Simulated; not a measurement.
## ScB (built on the sites of a database entry of LaIn): vibrational entropy S against temperature, fitted and tested on a withheld row

System: ScB (built on the sites of a database entry of LaIn), 1 Sc and 1 B in the cell, space group Pm-3m. Cell as run: a = 2.903, b = 2.903, c = 2.903 Å, angles 90.0, 90.0, 90.0°, 2 atoms. From the study “ScB (built on the sites of a database entry of LaIn): from the cell to its phonons”.

Method: DFT LDA, scalar-relativistic, plane waves, PAW. Settings shared by all rows: cutoff 420 eV, 12×12×12 k-mesh, 4×4×4 q-mesh, Methfessel-Paxton occupations, smearing width 0.15 eV. The starting cell was built on a prototype and not taken from a measurement, so the phase need not exist. These are harmonic frequencies at zero temperature: anharmonic shifts, linewidths and thermal expansion are left out.

Harmonic thermodynamic functions per atom, from the density of states. Interpolated from a 4×4×4 q mesh.

Computed values, one withheld:

| temperature (K) | vibrational entropy S (J/mol-atom/K) |
| --- | --- |
| 0 | 0.00 |
| 50 | 1.08 |
| 100 | 4.80 |
| 200 | 13.48 |
| 300 | 21.03 |
| 400 | 27.17 |
| 500 | ? |
| 600 | 36.49 |
| 700 | 40.16 |
| 800 | 43.38 |
| 900 | 46.24 |
| 1000 | 48.81 |

**Question.** Choose a law, fit it, and give the withheld vibrational entropy S (temperature = 500 K).

**Law.** At high temperature the harmonic entropy is S = 3R [ln(T/θ₀) + 1] + b/T², with kθ₀ the geometric mean of ħω, so S − 3R ln T is a straight line in 1/T² (3R = 24.943 J/(mol K), T in K). Only rows from 300 K up are used. In symbols, S − 3R ln T = c0 + c1 (10⁴/T²), with vibrational entropy S in J/mol-atom/K.

**Fit.** Least squares on 7 rows: the means are 0.0371096 for 10⁴/T² and -122.874 for S − 3R ln T; the sums about the means are Sxx = 0.00829651 and Sxy = 0.185036. So c1 = Sxy/Sxx = 22.3028 and c0 = -122.874 − c1 × 0.0371096 = -123.702.

| temperature (K) | 10⁴/T² | S − 3R ln T | computed | fit | computed − fit |
| --- | --- | --- | --- | --- | --- |
| 300 | 0.11111 | -121.2417 | 21.03 | 21.048 | -0.018 |
| 400 | 0.0625 | -122.2775 | 27.17 | 27.139 | 0.031 |
| 600 | 0.027778 | -123.0712 | 36.49 | 36.479 | 0.011 |
| 700 | 0.020408 | -123.2462 | 40.16 | 40.159 | 0.001 |
| 800 | 0.015625 | -123.3569 | 43.38 | 43.383 | -0.003 |
| 900 | 0.012346 | -123.4349 | 46.24 | 46.248 | -0.008 |
| 1000 | 0.01 | -123.4929 | 48.81 | 48.824 | -0.014 |

The intercept is 3R (1 − ln θ₀), so θ₀ = exp(1 − c0/3R) = 387 K, or 269 cm⁻¹.

**Prediction.** At temperature = 500 K, 10⁴/T² = 0.04, the fit gives S − 3R ln T = -122.8099, so the law predicts 32.204 J/mol-atom/K. The computed value is 32.23 J/mol-atom/K, 0.026 above the prediction (0.1 % of it). The row lies between fitted rows, so this is an interpolation.

The run (DFPT phonons, LDA, ScB, 2 atoms, k-mesh 12×12×12, cutoff 420 eV, q-mesh 4×4×4) took 42 s on 8 threads of Intel Xeon Platinum 8488C (Sapphire Rapids), shared host.

[Hosts, paths, dates, database ids (printed as entryN), source tags and the programs' standing remarks are cut or masked in the printed files.]
